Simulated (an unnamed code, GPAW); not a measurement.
# YN (001), 3 units in an electric field, part 2 of 2

How does YN (001), 3 units screen a perpendicular field?

GPAW 26.7.0 and the unnamed code; unnamed-code plane waves; layer without images along its normal, relaxation of atoms and in-plane cell (the session's first sound run).

So far. Step 2 (Relaxing the atoms): The relaxation lowered the energy of the cell by 0.0664 eV.

### 3. The slab's potential

With the geometry fixed, the planar mean of the potential gives the vacuum level on each side.

This step: GPAW, PAW setups; slab in vacuum (GPAW 26.7.0).

The cell differs from the one that the last finished run ended in (c 33.560 → 18.827 Å).

Input file run.py:

```python
import json
import numpy as np
from ase import Atoms
from gpaw import GPAW, PW

slab = Atoms(
    ['Y', 'N', 'Y', 'N', 'Y', 'N'],
    positions=[
        [1.70591, 1.70591, 7.00000],
        [-0.00000, -0.00000, 7.03372],
        [0.00000, -0.00000, 9.41340],
        [1.70591, 1.70591, 9.41340],
        [1.70591, 1.70591, 11.82680],
        [-0.00000, -0.00000, 11.79308]],
    cell=[[3.41183, -0.0, 0.0], [-0.0, 3.41183, 0.0], [0.0, 0.0, 18.8268]],
    pbc=[True, True, False])

slab.calc = GPAW(mode=PW(500), xc='PBE', kpts={'size': (8, 8, 1), 'gamma': True},
                 occupations={'name': 'fermi-dirac', 'width': 0.05}, nbands='160%',
                 convergence={'density': 1e-05}, maxiter=200,
                 poissonsolver={'dipolelayer': 'xy'},
                 symmetry={'tolerance': 1e-3}, txt='slab.txt')
result = {}
energy = slab.get_potential_energy()
fermi = slab.calc.get_fermi_level()
v = slab.calc.get_electrostatic_potential().mean((0, 1)) - fermi
n = slab.calc.get_pseudo_density().mean((0, 1))
L = slab.cell[2, 2]
z = np.arange(len(v)) * L / len(v)
low, high = slab.positions[:, 2].min(), slab.positions[:, 2].max()
below, above = np.interp([low - 4.8, high + 4.8], z, v)
slopes = [np.interp(x, z, np.gradient(v, z)) for x in (low - 4.8, high + 4.8)]
eps = np.array([[slab.calc.get_eigenvalues(k, s) for k in range(len(slab.calc.get_ibz_k_points()))]
                for s in range(slab.calc.get_number_of_spins())]) - fermi
top, bottom = eps[eps < 0].max(), eps[eps > 0].min()
dipole = slab.get_dipole_moment()[2]
print(f'energy {energy:.4f} eV, Fermi level {fermi:.4f} eV, dipole {dipole:.5f} e A')
print(f'potential 4.8 A off the faces, from the Fermi level: lower {below:.4f} eV, upper {above:.4f} eV')
print(f'slope of the potential there: lower {slopes[0]:.5f}, upper {slopes[1]:.5f} eV/A')
print(f'nearest levels on the mesh: {top:.4f} and {bottom:.4f} eV')
print('magnetic moment', round(slab.get_magnetic_moment(), 3))
result.update(energy=energy, fermi=fermi, dipole=dipole, below=below, above=above, slopes=slopes, edges=[top, bottom],
              z=z.tolist(), v=v.tolist(), n=n.tolist(), positions=slab.positions.tolist(),
              forces=slab.get_forces(apply_constraint=False).tolist(), moments=slab.get_magnetic_moments().tolist())
json.dump(result, open('result.json', 'w'))
```

On the command line:

```bash
OMP_NUM_THREADS=1 OPENBLAS_NUM_THREADS=1 python run.py
```

The log of the run:

```text
energy -46.5704 eV, Fermi level 1.8410 eV, dipole 0.00001 e A
potential 4.8 A off the faces, from the Fermi level: lower 2.8442 eV, upper 2.8442 eV
slope of the potential there: lower -0.00235, upper 0.00235 eV/A
nearest levels on the mesh: -0.1849 and 0.1487 eV
magnetic moment 0.0
```

This step gave:

| Quantity | Value |
| --- | --- |
| dipole along the normal | 1.11e-5 e·Å |
| levels nearest the Fermi level on the mesh | -0.1849, 0.1487 eV from the Fermi level |
| upper work function | 2.844 eV |
| lower work function | 2.844 eV |

The electrostatic potential energy of an electron (without an applied field's), less the Fermi level, planar mean by z:

z (Å), electrostatic potential energy of an electron (without an applied field's), less the Fermi level, planar mean (eV) and a bar from the least value:
```
      0.0        2.8 ##############################
      0.5        2.8 ##############################
      1.0        2.8 ##############################
      1.5        2.8 ##############################
      2.0        2.8 ##############################
      2.5        2.8 ##############################
      3.0        2.8 ##############################
      3.5        2.8 ##############################
      4.0        2.8 ##############################
      4.5        2.7 ##############################
      5.0        2.5 ##############################
      5.5        1.8 #############################
      6.0       -0.4 ##########################
      6.5       -9.1 #################
      7.0      -24.2 
      7.5       -9.7 ################
      8.0       -1.0 ##########################
      8.5       -1.6 #########################
      9.0      -12.1 #############
      9.5      -23.3 #
     10.0       -6.9 ###################
     10.5       -0.5 ##########################
     11.0       -2.6 ########################
     11.5      -15.9 #########
     12.0      -20.3 ####
     12.5       -4.8 ######################
     13.0        0.7 ############################
     13.5        2.2 #############################
     14.0        2.6 ##############################
     14.5        2.8 ##############################
     15.0        2.8 ##############################
     15.5        2.8 ##############################
     16.0        2.8 ##############################
     16.5        2.8 ##############################
     17.0        2.8 ##############################
     17.5        2.8 ##############################
     18.0        2.8 ##############################
     18.5        2.8 ##############################
```

The pseudo valence density, planar mean oscillates, so the rows of the table below give means over windows of 1 Å about each position, cut where the curve ends. Its maxima inside the range that stand out by 2 % of the span (Å: e/Å³): 6.9: 1.18, 9.4: 1.21, 11.9: 1.18. Its minima: 8.3: 0.155, 10.6: 0.155.

The pseudo valence density, planar mean by z; means over each step:

```tsv
z (Å)	pseudo valence density, planar mean (e/Å³)
2	1.5e-5
3	1.3e-4
4	0.00122
5	0.0116
6	0.193
7	0.953
8	0.269
9	0.733
10	0.568
11	0.369
12	0.901
13	0.115
14	0.00768
15	8.3e-4
16	9.2e-5
```

The potential is flat to 0.002 eV/Å where it is read, so the vacuum is wide enough. The geometry is the other program's minimum; here the largest force on a free atom is 0.028 eV/Å.

### 4. Field on

A uniform field along the normal polarises the slab; the atoms stay fixed, so this is the electronic response alone.

Edit run.py of step 3 so:

```diff
@@ -4,2 +4,3 @@
 from gpaw import GPAW, PW
+from gpaw.external import ConstantElectricField
 
@@ -21,2 +22,3 @@
                  poissonsolver={'dipolelayer': 'xy'},
+                 external=ConstantElectricField(-0.2, [0, 0, 1]),
                  symmetry={'tolerance': 1e-3}, txt='slab.txt')
```

The log of the run:

```text
energy -46.5807 eV, Fermi level 1.8376 eV, dipole -0.10263 e A
potential 4.8 A off the faces, from the Fermi level: lower 2.0548 eV, upper 3.6495 eV
slope of the potential there: lower -0.00182, upper 0.00328 eV/A
nearest levels on the mesh: -0.1828 and 0.1466 eV
magnetic moment 0.0
```

This step gave:

| Quantity | Value |
| --- | --- |
| dipole along the normal | -0.1026 e·Å |
| levels nearest the Fermi level on the mesh | -0.1828, 0.1466 eV from the Fermi level |
| potential below the slab, the applied field's own ramp left out | 2.055 eV from the Fermi level |
| potential above the slab, the applied field's own ramp left out | 3.650 eV from the Fermi level |

Table of electrostatic potential energy of an electron (without an applied field's), less the Fermi level, planar mean by z:

```tsv
z (Å)	electrostatic potential energy of an electron (without an applied field's), less the Fermi level, planar mean (eV)
0.0	2.85
0.5	2.06
1.0	2.06
1.5	2.06
2.0	2.06
2.5	2.05
3.0	2.05
3.5	2.05
4.0	2.03
4.5	1.96
5.0	1.77
5.5	1.13
6.0	-1.07
6.5	-9.63
7.0	-24.6
7.5	-10.0
8.0	-1.22
8.5	-1.75
9.0	-12.2
9.5	-23.3
10.0	-6.81
10.5	-0.321
11.0	-2.32
11.5	-15.5
12.0	-19.8
12.5	-4.23
13.0	1.37
13.5	2.89
14.0	3.39
14.5	3.56
15.0	3.62
15.5	3.64
16.0	3.65
16.5	3.65
17.0	3.65
17.5	3.65
18.0	3.65
18.5	3.52
```

Force by atom:

```tsv
atom	x (eV/Å)	y (eV/Å)	z (eV/Å)	size
Y1	0.0000	0.0000	-0.0473	0.0473
N2	0.0000	0.0000	0.0997	0.0997
Y3	0.0000	0.0000	-0.0678	0.0678
N4	0.0000	0.0000	0.0690	0.0690
Y5	0.0000	0.0000	-0.0974	0.0974
N6	0.0000	0.0000	0.0444	0.0444
```

The dipole is now -0.103 e Å, against 1.1e-5 in the run without a field.

### 5. In a field

Edit run.py of step 4 so:

```diff
@@ -22,3 +22,3 @@
                  poissonsolver={'dipolelayer': 'xy'},
-                 external=ConstantElectricField(-0.2, [0, 0, 1]),
+                 external=ConstantElectricField(-0.1, [0, 0, 1]),
                  symmetry={'tolerance': 1e-3}, txt='slab.txt')
```

The log of the run:

```text
energy -46.5730 eV, Fermi level 1.8401 eV, dipole -0.05127 e A
potential 4.8 A off the faces, from the Fermi level: lower 2.4480 eV, upper 3.2447 eV
slope of the potential there: lower -0.00205, upper 0.00275 eV/A
nearest levels on the mesh: -0.1844 and 0.1482 eV
magnetic moment 0.0
```

This step gave:

- dipole along the normal: -0.05127 e·Å
- levels nearest the Fermi level on the mesh: -0.1844, 0.1482 eV from the Fermi level
- potential below the slab, the applied field's own ramp left out: 2.448 eV from the Fermi level
- potential above the slab, the applied field's own ramp left out: 3.245 eV from the Fermi level

Electrostatic potential energy of an electron (without an applied field's), less the Fermi level, planar mean against z:

```tsv
z (Å)	electrostatic potential energy of an electron (without an applied field's), less the Fermi level, planar mean (eV)
0.0	2.85
0.5	2.45
1.0	2.45
1.5	2.45
2.0	2.45
2.5	2.45
3.0	2.44
3.5	2.44
4.0	2.42
4.5	2.35
5.0	2.14
5.5	1.49
6.0	-0.753
6.5	-9.35
7.0	-24.4
7.5	-9.83
8.0	-1.09
8.5	-1.66
9.0	-12.2
9.5	-23.3
10.0	-6.86
10.5	-0.420
11.0	-2.47
11.5	-15.7
12.0	-20.1
12.5	-4.51
13.0	1.04
13.5	2.53
14.0	3.00
14.5	3.16
15.0	3.22
15.5	3.24
16.0	3.24
16.5	3.24
17.0	3.25
17.5	3.25
18.0	3.25
18.5	3.18
```

Force by atom:

```tsv
atom	x (eV/Å)	y (eV/Å)	z (eV/Å)	size
Y1	0.0000	0.0000	-0.0093	0.0093
N2	0.0000	0.0000	0.0624	0.0624
Y3	0.0000	0.0000	-0.0343	0.0343
N4	0.0000	0.0000	0.0350	0.0350
Y5	0.0000	0.0000	-0.0634	0.0634
N6	0.0000	0.0000	0.0098	0.0098
```

The dipole is now -0.0513 e Å, against 1.1e-5 in the run without a field.

### 6. Field on

Edit run.py of step 5 so:

```diff
@@ -22,3 +22,3 @@
                  poissonsolver={'dipolelayer': 'xy'},
-                 external=ConstantElectricField(-0.1, [0, 0, 1]),
+                 external=ConstantElectricField(-0.05, [0, 0, 1]),
                  symmetry={'tolerance': 1e-3}, txt='slab.txt')
```

The log of the run:

```text
energy -46.5711 eV, Fermi level 1.8407 eV, dipole -0.02562 e A
potential 4.8 A off the faces, from the Fermi level: lower 2.6458 eV, upper 3.0439 eV
slope of the potential there: lower -0.00219, upper 0.00254 eV/A
nearest levels on the mesh: -0.1848 and 0.1486 eV
magnetic moment 0.0
```

### 7. In a field

Edit run.py of step 6 so:

```diff
@@ -22,3 +22,3 @@
                  poissonsolver={'dipolelayer': 'xy'},
-                 external=ConstantElectricField(-0.05, [0, 0, 1]),
+                 external=ConstantElectricField(0.05, [0, 0, 1]),
                  symmetry={'tolerance': 1e-3}, txt='slab.txt')
```

The log of the run:

```text
energy -46.5711 eV, Fermi level 1.8407 eV, dipole 0.02562 e A
potential 4.8 A off the faces, from the Fermi level: lower 3.0439 eV, upper 2.6458 eV
slope of the potential there: lower -0.00254, upper 0.00219 eV/A
nearest levels on the mesh: -0.1848 and 0.1486 eV
magnetic moment 0.0
```

The electrostatic potential energy of an electron (without an applied field's), less the Fermi level, planar mean by z:

```tsv
z (Å)	electrostatic potential energy of an electron (without an applied field's), less the Fermi level, planar mean (eV)
0.0	2.85
0.5	3.05
1.0	3.04
1.5	3.04
2.0	3.04
2.5	3.04
3.0	3.04
3.5	3.03
4.0	3.00
4.5	2.93
5.0	2.70
5.5	2.02
6.0	-0.273
6.5	-8.94
7.0	-24.1
7.5	-9.57
8.0	-0.896
8.5	-1.53
9.0	-12.1
9.5	-23.3
10.0	-6.95
10.5	-0.569
11.0	-2.68
11.5	-16.0
12.0	-20.4
12.5	-4.95
13.0	0.539
13.5	1.98
14.0	2.43
14.5	2.57
15.0	2.62
15.5	2.64
16.0	2.64
16.5	2.65
17.0	2.65
17.5	2.65
18.0	2.65
18.5	2.68
```

### 8. In a field

Edit run.py of step 7 so:

```diff
@@ -22,3 +22,3 @@
                  poissonsolver={'dipolelayer': 'xy'},
-                 external=ConstantElectricField(0.05, [0, 0, 1]),
+                 external=ConstantElectricField(0.1, [0, 0, 1]),
                  symmetry={'tolerance': 1e-3}, txt='slab.txt')
```

The log of the run:

```text
energy -46.5730 eV, Fermi level 1.8401 eV, dipole 0.05127 e A
potential 4.8 A off the faces, from the Fermi level: lower 3.2447 eV, upper 2.4480 eV
slope of the potential there: lower -0.00275, upper 0.00205 eV/A
nearest levels on the mesh: -0.1844 and 0.1482 eV
magnetic moment 0.0
```

The dipole is now 0.0513 e Å, against 1.1e-5 in the run without a field.

### 9. Field on

Edit run.py of step 8 so:

```diff
@@ -22,3 +22,3 @@
                  poissonsolver={'dipolelayer': 'xy'},
-                 external=ConstantElectricField(0.1, [0, 0, 1]),
+                 external=ConstantElectricField(0.2, [0, 0, 1]),
                  symmetry={'tolerance': 1e-3}, txt='slab.txt')
```

The log of the run:

```text
energy -46.5807 eV, Fermi level 1.8376 eV, dipole 0.10263 e A
potential 4.8 A off the faces, from the Fermi level: lower 3.6495 eV, upper 2.0548 eV
slope of the potential there: lower -0.00328, upper 0.00182 eV/A
nearest levels on the mesh: -0.1828 and 0.1466 eV
magnetic moment 0.0
```

Table of electrostatic potential energy of an electron (without an applied field's), less the Fermi level, planar mean by z:

```tsv
z (Å)	electrostatic potential energy of an electron (without an applied field's), less the Fermi level, planar mean (eV)
0.0	2.85
0.5	3.65
1.0	3.65
1.5	3.65
2.0	3.65
2.5	3.65
3.0	3.64
3.5	3.63
4.0	3.60
4.5	3.52
5.0	3.27
5.5	2.55
6.0	0.206
6.5	-8.53
7.0	-23.7
7.5	-9.31
8.0	-0.705
8.5	-1.41
9.0	-12.0
9.5	-23.4
10.0	-7.03
10.5	-0.721
11.0	-2.90
11.5	-16.2
12.0	-20.8
12.5	-5.39
13.0	0.0386
13.5	1.44
14.0	1.86
14.5	1.99
15.0	2.04
15.5	2.05
16.0	2.05
16.5	2.05
17.0	2.06
17.5	2.06
18.0	2.06
18.5	2.19
```

The dipole is now 0.103 e Å, against 1.1e-5 in the run without a field.

### 10. In a field

Edit run.py of step 9 so:

```diff
@@ -22,3 +22,3 @@
                  poissonsolver={'dipolelayer': 'xy'},
-                 external=ConstantElectricField(0.2, [0, 0, 1]),
+                 external=ConstantElectricField(0.3, [0, 0, 1]),
                  symmetry={'tolerance': 1e-3}, txt='slab.txt')
```

The log of the run:

```text
energy -46.5935 eV, Fermi level 1.8332 eV, dipole 0.15415 e A
potential 4.8 A off the faces, from the Fermi level: lower 4.0598 eV, upper 1.6648 eV
slope of the potential there: lower -0.00402, upper 0.00165 eV/A
nearest levels on the mesh: -0.1801 and 0.1438 eV
magnetic moment 0.0
```

The dipole is now 0.154 e Å, against 1.1e-5 in the run without a field.

### 11. The series

The members are put on one axis.

This step: induced dipole against applied field (GPAW 26.7.0).

The dipole along the normal by field:

```tsv
field (V/Å)	dipole along the normal (e·Å)
-0.200	-0.103
-0.100	-0.0513
-0.050	-0.0256
0.000	1.1e-5
0.050	0.0256
0.100	0.0513
0.200	0.103
0.300	0.154
```

### 12. A changed run

One more run, with changed settings.

This step: GPAW, PAW setups; slab in vacuum (GPAW 26.7.0).

Edit run.py of step 10 so:

```diff
@@ -4,3 +4,2 @@
 from gpaw import GPAW, PW
-from gpaw.external import ConstantElectricField
 
@@ -19,6 +18,5 @@
 slab.calc = GPAW(mode=PW(500), xc='PBE', kpts={'size': (8, 8, 1), 'gamma': True},
-                 occupations={'name': 'fermi-dirac', 'width': 0.05}, nbands='160%',
-                 convergence={'density': 1e-05}, maxiter=200,
+                 occupations={'name': 'fermi-dirac', 'width': 0.05}, nbands='80%',
+                 convergence={'density': 1e-05}, maxiter=75,
                  poissonsolver={'dipolelayer': 'xy'},
-                 external=ConstantElectricField(0.3, [0, 0, 1]),
                  symmetry={'tolerance': 1e-3}, txt='slab.txt')
```

The log of the run:

```text
ValueError: Too few bands!  Electrons: 48.0, bands: 80%
```

The program refused the input before any cycle.

The program's message: “ValueError: Too few bands! Electrons: 48.0, bands: 80%”

The change that led to it: nbands = "80 % of the filled bands".

### 13. What came out

```json
{
  "work function, both faces": "2.84 eV",
  "dipole along the normal": "1.1e-5 e Å, near the numerical noise",
  "induced dipole per field": "0.513 e Å per V/Å",
  "out-of-plane polarisability per area, α/(ε0 A)": "7.98 Å"
}
```

**Reading.** The field induces 0.513 e Å per V/Å, a polarisable thickness α/(ε0 A) of 7.98 Å beside 4.83 Å between the outermost nuclei. A perfect conductor would give the distance between its two image planes; a dielectric of thickness t gives t(1 - 1/ε). The induced dipole is linear in the field over this range. The layer's cell and atoms come from the relaxation; spin-orbit coupling and temperature are left out.

[Logs are printed without paths, hosts, clocks, repeated set-up lines and the standing remarks that a program may print on its own settings, such as how far it seeks lower states.]

[Hosts, paths, dates, database ids (printed as entryN), source tags and the programs' standing remarks are cut or masked in the printed files.]
